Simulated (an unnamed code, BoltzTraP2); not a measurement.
**Band extrema and thermoelectric coefficients of CdGeS2 (invented, alpha-NaFeO2 type)**

Aim: where do the bands of CdGeS2 (invented, alpha-NaFeO2 type) have their extrema, how heavy are electrons and holes, and what Seebeck coefficient follows?

Program: the unnamed code. Level of theory: DFT PBE, scalar-relativistic, plane waves, PAW. Results are calculated unless marked as measured.

Most raw output is cut from this account.

## (1) Set-up

It takes space group R-3m (No. 166, trigonal). Conventional cell: a = 3.790 Å, b = 3.790 Å, c = 18.568 Å, α = 90.00°, β = 90.00°, γ = 120.00°. Nearest to Cd lie 6 S at 2.68 Å. Ge has 6 S at 2.68 Å nearest. Nearest to S lie 3 Cd at 2.68 Å and 3 Ge at 2.68 Å. Farther neighbours and most contacts between anions are not listed.

## (2) A first look on a coarse mesh

A coarse mesh with broad smearing shows cheaply whether there is a gap and how far the cell is from rest. The later settings follow from it.

input.yaml reads:

```yaml
crystal:
  lattice:
    - [1.895046, 1.094105, 6.189195]
    - [-1.895046, 1.094105, 6.189195]
    - [0.0, -2.188211, 6.189195]
  atoms:
    - { symbol: Cd, position: [1.0, 0.0, 0.0] }
    - { symbol: Ge, position: [0.5, 0.5, 0.5] }
    - { symbol: S, position: [0.25, 0.25, 0.25] }
    - { symbol: S, position: [0.75, 0.75, 0.75] }
kpoints:
  mp_grid: { grid: [6, 6, 6] }
hamiltonian:
  xc: pbe
scf:
  occupations: { method: gaussian, width: 0.1 }
output:
  forces: true
  stress: true
  eigenvalues: true
```

Launch:

```
dft run input.yaml --threads 2 --pin off --max-ram 5120MiB --backend cpu --events-out ev --progress --plain --runs-dir out
```

The job ended after 0.65 s (2 threads of AMD EPYC 9R45, shared host; peak memory 0.44 GiB).

Numbers from this step:

```yaml
free_energy: -14354.8774 eV
pressure: 5.492 GPa
energy_per_atom: -3588.7194 eV
volume_per_atom: 19.25 Å³
vbm_k: 0, 0.1667, -0.1667
cbm_k: 0, 0, -0.5
gap_on_the_ground_state_mesh: 0.4213 eV
direct_gap_on_the_ground_state_mesh: 1.357 eV
```

Force by atom:

```tsv
atom	x (eV/Å)	y (eV/Å)	z (eV/Å)	size
Cd1	0.000	0.000	0.000	0.000
Ge2	0.000	0.000	0.000	0.000
S3	0.000	0.000	-0.172	0.172
S4	0.000	0.000	0.172	0.172
```

The cell starts compressed (5.5 GPa), and the mesh shows a gap of 0.42 eV.

## (3) Relaxation

Band edges move by tens of meV for each per cent of volume, so cell and ions are relaxed before anything is read from the bands.

input.yaml, the sections that differ from step 2:

```yaml
kpoints:
  mp_grid: { grid: [12, 12, 12] }
scf:
  occupations: { method: gaussian, width: 0.02 }
output:
  forces: true
  stress: true
  eigenvalues: true
  write_density: true
  write_potential: true
  elf: true
  volumetric_format: npy
relax:
  adjacent_minimum: "off"
  f_tol: 0.005
  max_steps: 80
  cell: { stress_tol: 0.05 }
# crystal, hamiltonian: as in step 2
```

The job ended after 17 s (2 threads; peak memory 0.69 GiB).

The steps of the relaxation:

```tsv
step	energy less that of the first step (eV)	largest force component (eV/Å)	pressure (GPa)	volume (Å³)
1	0.0000	0.1853	5.44	77.00
2	-0.0778	0.1377	-1.46	84.04
3	-0.0898	0.0147	-0.19	82.52
4	-0.0900	0.0014	0.01	82.29
5*	-0.0910	0.0015	0.00	82.29
```

Relaxation steps marked * repeat the geometry before them on a plane-wave basis chosen anew for their cell, so energy and pressure can jump there.

Forces are held to the 12 operations that the run works with; a distortion that breaks them can't arise in this run.

```tsv
conventional cell, symmetrised	before	after	change
a (Å)	3.790	3.898	+2.8 %
b (Å)	3.790	3.898	+2.8 %
c (Å)	18.568	18.762	+1.0 %
volume (Å³/atom)	19.25	20.57	+6.9 %
```

The atoms that moved most (Å, as changes of fractional coordinates times the final cell):

```tsv
atom	dx	dy	dz	length
S4	0.000	0.000	0.013	0.013
S3	0.000	0.000	-0.013	0.013
```

The relaxed structure:

```xyz
4
Lattice="1.9489 1.1252 6.2539 -1.9489 1.1252 6.2539 0.0000 -2.2504 6.2539" Properties=species:S:1:pos:R:3 pbc="T T T"
Cd    1.9489    1.1252    6.2539
Ge    0.0000    0.0000    9.3808
S     0.0000    0.0000    4.6773
S     0.0000    0.0000   14.0844
```

This step gave:

```yaml
free_energy: -14354.9832 eV
pressure: 0.004133 GPa
energy_per_atom: -3588.7458 eV
volume_per_atom: 20.57 Å³
cbm_k: 0.25, -0.5, -0.25
gap_on_the_ground_state_mesh: 0.5699 eV
direct_gap_on_the_ground_state_mesh: 1.362 eV
```

ELF in the ac plane of the conventional cell at fractional y = 0.000, with atoms of Cd and Ge and S within 0.2 Å of it. It is the smooth field of the valence electrons, not physical close to the nuclei.

Values, 24 rows by 14 columns, each cell a mean:
```
0.59 0.51 0.37 0.22 0.16 0.20 0.25 0.26 0.22 0.17 0.17 0.28 0.42 0.55
0.16 0.15 0.15 0.21 0.37 0.54 0.64 0.66 0.61 0.48 0.28 0.16 0.14 0.15
0.04 0.05 0.09 0.19 0.35 0.48 0.56 0.58 0.54 0.43 0.27 0.13 0.06 0.04
0.12 0.10 0.09 0.12 0.21 0.30 0.35 0.37 0.34 0.26 0.16 0.10 0.09 0.11
0.69 0.66 0.56 0.41 0.29 0.26 0.28 0.29 0.27 0.27 0.34 0.48 0.61 0.68
0.36 0.57 0.79 0.79 0.59 0.31 0.14 0.11 0.19 0.42 0.70 0.82 0.72 0.45
0.55 0.68 0.80 0.75 0.52 0.26 0.12 0.10 0.16 0.36 0.64 0.80 0.77 0.61
0.55 0.51 0.41 0.27 0.17 0.14 0.14 0.15 0.14 0.14 0.20 0.33 0.46 0.54
0.06 0.06 0.07 0.10 0.14 0.17 0.18 0.19 0.18 0.16 0.13 0.08 0.06 0.06
0.05 0.06 0.10 0.21 0.39 0.53 0.60 0.62 0.58 0.48 0.31 0.16 0.08 0.06
0.33 0.32 0.29 0.28 0.36 0.49 0.59 0.62 0.55 0.44 0.32 0.28 0.30 0.32
0.13 0.19 0.34 0.39 0.31 0.20 0.17 0.17 0.18 0.25 0.35 0.39 0.28 0.15
0.20 0.26 0.36 0.38 0.31 0.25 0.24 0.25 0.24 0.26 0.34 0.39 0.33 0.22
0.27 0.26 0.24 0.27 0.39 0.54 0.65 0.67 0.62 0.49 0.32 0.24 0.24 0.26
0.03 0.04 0.08 0.19 0.34 0.45 0.51 0.53 0.49 0.41 0.27 0.13 0.06 0.04
0.11 0.10 0.09 0.10 0.12 0.14 0.16 0.16 0.15 0.14 0.11 0.09 0.09 0.10
0.67 0.64 0.55 0.38 0.21 0.14 0.13 0.14 0.14 0.16 0.28 0.46 0.59 0.66
0.38 0.58 0.80 0.80 0.59 0.30 0.12 0.09 0.18 0.41 0.70 0.82 0.73 0.47
0.53 0.66 0.80 0.75 0.53 0.29 0.16 0.13 0.19 0.38 0.64 0.79 0.77 0.59
0.58 0.53 0.43 0.32 0.26 0.28 0.31 0.32 0.30 0.26 0.26 0.36 0.48 0.56
0.06 0.06 0.07 0.11 0.21 0.31 0.38 0.39 0.36 0.28 0.17 0.09 0.06 0.06
0.05 0.06 0.10 0.21 0.39 0.53 0.62 0.64 0.59 0.48 0.31 0.16 0.08 0.05
0.22 0.20 0.16 0.18 0.31 0.48 0.59 0.61 0.55 0.42 0.25 0.17 0.18 0.21
0.70 0.59 0.43 0.25 0.15 0.14 0.17 0.18 0.16 0.15 0.18 0.33 0.49 0.65
```
Columns run along a (3.9 Å), rows up along c (18.8 Å), edges of the conventional cell, whose origin can differ from the input's. Atoms in or near the plane, at fractional coordinates: Cd at (0.00, 0.00), Ge at (0.00, 0.50), S at (0.00, 0.25), S at (0.00, 0.75).

Electrostatic potential energy in the ac plane of the conventional cell at fractional y = 0.000, with atoms of Cd and Ge and S within 0.2 Å of it. With pseudopotentials it is smooth inside the atoms' cores, unlike the true potential.

Values in eV, 24 rows by 14 columns, each cell a mean:
```
-19 -15 -10  -1   8  11  12  12  11  10   5  -5 -13 -17
  5   7   9  10  11  10  10  10  10  11  11  10   8   6
 13  13  12  12  11  10   9   9   9  11  12  12  13  13
 13  13  12  11  10   8   7   6   7   9  11  12  12  13
  3   6   9  10  10   9   8   7   8   9  10  10   7   4
-22 -24 -17   2  10  11  12  12  12  11   8  -6 -21 -23
-20 -19 -10   4  10  11  11  11  11  11   8  -1 -15 -20
  9  10  11  11  10   8   6   6   7   9  10  11  10   9
 13  13  12  11  10   9   7   7   8   9  11  12  12  13
 12  12  12  12  11  10   9   9   9  11  12  12  12  12
  1   3   6   9  11  11  10  10  10  11  10   8   5   1
-26 -24 -17  -3   7  11  12  12  11  10   4  -9 -21 -25
-23 -20 -13   0   8  11  12  12  11  10   6  -5 -16 -22
  6   7   9  10  11  10  10   9  10  11  11  10   8   6
 12  13  12  12  11  10   9   9   9  11  12  12  12  13
 13  13  12  11  10   8   6   6   7   9  10  12  12  13
  4   6   9  10  10   9   7   7   8   9  10  10   8   5
-22 -24 -16   2  10  11  12  11  11  11   8  -5 -21 -23
-21 -20 -11   4  10  11  11  11  11  11   8  -2 -16 -21
  9   9  10  11  10   8   7   7   7   9  10  11  10   9
 13  13  12  12  10   9   8   7   8   9  11  12  13  13
 12  12  12  12  11  10   9   9   9  11  12  12  12  12
  1   2   6   9  10  11  10  10  10  11  10   8   4   1
-22 -18 -13  -3   7  10  12  12  11   9   3  -8 -15 -20
```
Columns run along a (3.9 Å; values clipped at the 3rd and 97th percentile), rows up along c (18.8 Å), edges of the conventional cell, whose origin can differ from the input's. Atoms in or near the plane, at fractional coordinates: Cd at (0.00, 0.00), Ge at (0.00, 0.50), S at (0.00, 0.25), S at (0.00, 0.75).

Valence density in the ac plane of the conventional cell at fractional y = 0.000, with atoms of Cd and Ge and S within 0.2 Å of it. It is the smooth field of the valence electrons, not physical close to the nuclei.

Values in e/Å³, 24 rows by 14 columns, each cell a mean:
```
11  7  3  1  0  0  0  0  0  0  0  1  4  9
 0  0  0  0  0  0  0  0  0  0  0  0  0  0
 0  0  0  0  0  0  0  0  0  0  0  0  0  0
 0  0  0  0  0  0  0  0  0  0  0  0  0  0
 0  0  0  0  0  0  0  0  0  0  0  0  0  0
 1  1  1  1  0  0  0  0  0  0  0  1  1  1
 1  1  1  0  0  0  0  0  0  0  0  1  1  1
 0  0  0  0  0  0  0  0  0  0  0  0  0  0
 0  0  0  0  0  0  0  0  0  0  0  0  0  0
 0  0  0  0  0  0  0  0  0  0  0  0  0  0
 0  0  0  0  0  0  0  0  0  0  0  0  0  0
23  9  2  0  0  0  0  0  0  0  0  1  3 15
12  5  1  0  0  0  0  0  0  0  0  1  2  8
 0  0  0  0  0  0  0  0  0  0  0  0  0  0
 0  0  0  0  0  0  0  0  0  0  0  0  0  0
 0  0  0  0  0  0  0  0  0  0  0  0  0  0
 0  0  0  0  0  0  0  0  0  0  0  0  0  0
 1  1  1  1  0  0  0  0  0  0  0  1  1  1
 1  1  1  1  0  0  0  0  0  0  0  1  1  1
 0  0  0  0  0  0  0  0  0  0  0  0  0  0
 0  0  0  0  0  0  0  0  0  0  0  0  0  0
 0  0  0  0  0  0  0  0  0  0  0  0  0  0
 1  1  0  0  0  0  0  0  0  0  0  0  0  1
16 10  4  1  0  0  0  0  0  0  0  2  6 13
```
Columns run along a (3.9 Å), rows up along c (18.8 Å), edges of the conventional cell, whose origin can differ from the input's. Atoms in or near the plane, at fractional coordinates: Cd at (0.00, 0.00), Ge at (0.00, 0.50), S at (0.00, 0.25), S at (0.00, 0.75).

## (4) Tight relaxation

The runs that follow take small differences, which need a base closer to rest than an ordinary relaxation gives.

input.yaml reads:

```yaml
crystal:
  lattice:
    - [1.9489213106, 1.1252100749, 6.253880907]
    - [-1.9489213106, 1.1252100749, 6.253880907]
    - [0.0, -2.250420655, 6.2538808161]
  atoms:
    - { symbol: Cd, position: [1.0, 0.0, 0.0] }
    - { symbol: Ge, position: [0.5, 0.5, 0.5] }
    - { symbol: S, position: [0.2492990163, 0.2492990163, 0.2492990163] }
    - { symbol: S, position: [0.7507009837, 0.7507009837, 0.7507009837] }
kpoints:
  mp_grid: { grid: [12, 12, 12] }
hamiltonian:
  xc: pbe
scf:
  occupations: { method: fixed }
output:
  forces: true
  stress: true
  eigenvalues: true
relax:
  adjacent_minimum: "off"
  f_tol: 0.001
  max_steps: 60
  cell: { stress_tol: 0.01 }
```

Elapsed: 12 s, on 2 threads; peak memory 0.69 GiB; 23 s of CPU time.

Little changed from the start: no atom moved by 0.005 Å and no cell edge by 0.1 %.

Numbers from this step:

| Property | Result |
| --- | --- |
| pressure | 5.29e-6 GPa |
| gap on the ground-state mesh | 0.5695 eV |

## (5) Band mesh and path

A mesh of 18×18×18 points at fixed density shows where the extrema lie and feeds the interpolation.

input.yaml reads:

```yaml
crystal:
  lattice:
    - [1.9489488479, 1.1252259735, 6.2540148065]
    - [-1.9489488479, 1.1252259735, 6.2540148065]
    - [0.0, -2.2504524523, 6.2540147156]
  atoms:
    - { symbol: Cd, position: [1.0, 0.0, 0.0] }
    - { symbol: Ge, position: [0.5, 0.5, 0.5] }
    - { symbol: S, position: [0.2492881102, 0.2492881102, 0.2492881102] }
    - { symbol: S, position: [0.7507118898, 0.7507118898, 0.7507118898] }
kpoints:
  mp_grid: { grid: [12, 12, 12] }
  band_path:
    path:
      - [[0.0, 0.0, 0.0], [0.5, 0.5, 0.5], [0.81175238, 0.18824762, 0.5]]
      - [[0.5, -0.18824762, 0.18824762], [0.5, 0.0, 0.0], [0.0, 0.0, 0.0], [0.34412381, -0.34412381, 0.0]]
      - [[0.65587619, 0.0, 0.34412381], [0.5, 0.0, 0.5], [0.0, 0.0, 0.0]]
    npoints: 8
hamiltonian:
  xc: pbe
scf:
  occupations: { method: gaussian, width: 0.01 }
  n_extra_bands: 10
output:
  eigenvalues: true
  boltztrap: { nscf_kmesh: [18, 18, 18] }
checkpoint:
  read: start.run
  write: ck
  compress: false
  write_wavefunctions: false
  write_every: 100000
```

The job ended after 9.9 s (2 threads; peak memory 0.97 GiB; 19 s of CPU time).

The electronic bands at the labelled points (eV, zero at the Fermi level of the run; v1 is the highest filled band, c1 the lowest empty one):

```tsv
point	v4	v3	v2	v1	c1	c2	c3	c4
Γ	-2.16	-1.99	-1.68	-1.68	1.05	2.12	2.12	3.33
halfway	-2.12	-1.77	-1.77	-1.12	0.93	2.38	2.38	3.72
T	-2.04	-1.90	-1.90	-0.56	0.80	2.71	2.71	4.41
halfway	-3.12	-2.46	-2.37	-1.05	1.02	2.90	3.30	4.68
H2	-4.29	-2.84	-2.81	-1.01	0.77	3.36	3.83	4.64
jump to H0	-4.29	-2.84	-2.81	-1.01	0.77	3.36	3.83	4.64
halfway	-4.22	-3.35	-3.09	-0.49	1.65	2.85	2.85	5.18
L	-3.67	-3.02	-2.73	-1.73	0.29	3.77	3.79	4.45
halfway	-2.63	-2.28	-2.19	-0.71	1.22	2.85	3.18	4.01
Γ	-2.16	-1.99	-1.68	-1.68	1.05	2.12	2.12	3.33
halfway	-3.61	-3.07	-1.48	-0.27	1.84	2.45	3.17	3.62
S0	-4.05	-3.21	-2.61	-0.99	1.19	2.80	3.95	4.66
jump to S2	-4.05	-3.21	-2.61	-0.99	1.19	2.80	3.95	4.66
halfway	-3.35	-2.61	-2.27	-1.90	1.50	2.20	3.18	4.52
F	-3.65	-3.58	-1.61	-1.53	1.36	2.49	2.68	3.62
halfway	-2.92	-1.92	-1.81	-1.25	0.80	3.21	3.25	4.58
Γ	-2.16	-1.99	-1.68	-1.68	1.05	2.12	2.12	3.33
```

On this path the gap is indirect, 0.54 eV, with the valence top between Γ and S0 and the conduction bottom between T and H2. The least direct gap is 1.36 eV.

## (6) Search between mesh points

An extremum need not lie on a mesh point. Small steps around each candidate give slope and curvature, and a Newton step moves towards the true extremum.

input.yaml, the sections that differ from step 5:

```yaml
kpoints:
  mp_grid: { grid: [12, 12, 12] }
output:
  eigenvalues: true
  eigenstates:
    kpoints:
      - [0.277777778, -0.5, -0.277777778]
      - [0.294072796, -0.516295019, -0.277777778]
      - [0.28718571, -0.490592068, -0.296593646]
      - [0.330067137, -0.44771064, -0.225488419]
      - [0.295952508, -0.504869906, -0.291082606]
      - [0.282647683, -0.518174731, -0.26447295]
      - [0.326274257, -0.474548157, -0.240803617]
      - [0.252325935, -0.548496479, -0.314751938]
      [... 68 more points cut here ...]
# crystal, hamiltonian, scf, checkpoint: as in step 5
```

Wall time 4.1 s (2 threads); peak memory 0.68 GiB; 8 s of CPU time.

## (7) Locating the extrema

input.yaml, the sections that differ from step 6:

```yaml
output:
  eigenvalues: true
  eigenstates:
    kpoints:
      - [0.254858812, -0.5, -0.254858812]
      - [0.260290484, -0.505431673, -0.254858812]
      - [0.257994789, -0.496864023, -0.261130768]
      - [0.272288598, -0.482570213, -0.237429025]
      - [0.260917055, -0.501623302, -0.259293754]
      - [0.256482113, -0.506058244, -0.250423869]
      - [0.271024305, -0.491516052, -0.242534091]
      - [0.246374864, -0.516165493, -0.267183532]
      [... 68 more points cut here ...]
# crystal, kpoints, hamiltonian, scf, checkpoint: as in step 6
```

It took 4.2 s on 2 threads; peak memory 0.68 GiB; 8.1 s of CPU time.

## (8) Curvature at the band edges

Central differences along 13 directions give the curvature at each extremum. Two step lengths are used, which the caption names.

input.yaml, the sections that differ from step 7:

```yaml
output:
  eigenvalues: true
  eigenstates:
    kpoints:
      - [0.0, 0.0, -0.5]
      - [0.002481479, -0.002481479, -0.5]
      - [0.001432682, 0.001432682, -0.502865365]
      - [0.007962859, 0.007962859, -0.492037141]
      - [0.00276773, -0.000741611, -0.502026119]
      - [0.000741611, -0.00276773, -0.497973881]
      - [0.007385262, 0.003875921, -0.494369409]
      - [-0.003875921, -0.007385262, -0.505630591]
      [... 257 more points cut here ...]
# crystal, kpoints, hamiltonian, scf, checkpoint: as in step 7
```

Elapsed: 6.3 s, on 2 threads; peak memory 0.67 GiB.

This step gave:

```yaml
gap: 0.5269 eV
least_direct_gap_at_the_extrema: 1.541 eV
```

Principal masses from central differences at 0.008 and 0.03 1/Å; none where several bands meet, where no mass tensor could be fitted or where the gap at the point is too small for a parabola. Band extrema:

```tsv
band	point	k1	k2	k3	valleys in the zone	degeneracy	E - E_VBM (eV)	direct gap there (eV)	m1 (m_e)	m2 (m_e)	m3 (m_e)	DOS mass of one valley (m_e)	conductivity mass (m_e)	non-parabolicity (1/eV)
conduction	L	0	0	-0.5	3	1	0.539	2.025	0.161	0.196	0.645	0.273	0.233	-
conduction	(0.26,0.5,0.74)	0.2559	-0.5	-0.2559	6	1	0.5269	1.814	0.16	0.193	0.349	0.221	0.21	-
conduction	(0,0.19,0.19)	-0.0019	0.1888	0.1888	6	1	0.8838	1.541	0.168	0.212	0.291	0.218	0.213	-
valence	Γ-S_0 0.60	0	0.205	-0.205	6	1	0	2.529	0.142	0.62	1.52	0.512	0.323	-
valence	(0.38,0.38,0.51)	0.3842	0.3842	-0.4941	6	1	-0.0145	1.79	0.182	1.13	1.31	0.645	0.419	-
```

Cartesian directions of the cell. Directional masses, by row:

```tsv
band	point	branch from the edge	offset from the edge (eV)	m along 100 (m_e)	m along 010 (m_e)	m along 001 (m_e)	m along 110 (m_e)	m along 101 (m_e)	m along 011 (m_e)	m along 111 (m_e)
conduction	L	1	0	0.161	0.619	0.198	0.256	0.178	0.35	0.252
conduction	(0.26,0.5,0.74)	1	0	0.187	0.27	0.191	0.324	0.183	0.229	0.26
conduction	(0,0.19,0.19)	1	0	0.199	0.177	0.291	0.209	0.234	0.219	0.228
valence	Γ-S_0 0.60	1	0	0.211	0.494	0.395	0.174	0.185	0.304	0.153
valence	(0.38,0.38,0.51)	1	0	1.28	0.213	0.589	0.366	0.82	0.687	0.829
```

The refined gap is 0.527 eV, 43 meV under the value on the ground-state mesh, which misses an extremum.

(Continued in part 2 of 2.)

[Launcher and loader lines and one remark on files are left out of these logs.]

[Logs are printed without paths, hosts, clocks, repeated set-up lines and the standing remarks that a program may print on its own settings, such as how far it seeks lower states.]

[Hosts, paths, dates, database ids (printed as entryN), source tags and the programs' standing remarks are cut or masked in the printed files.]
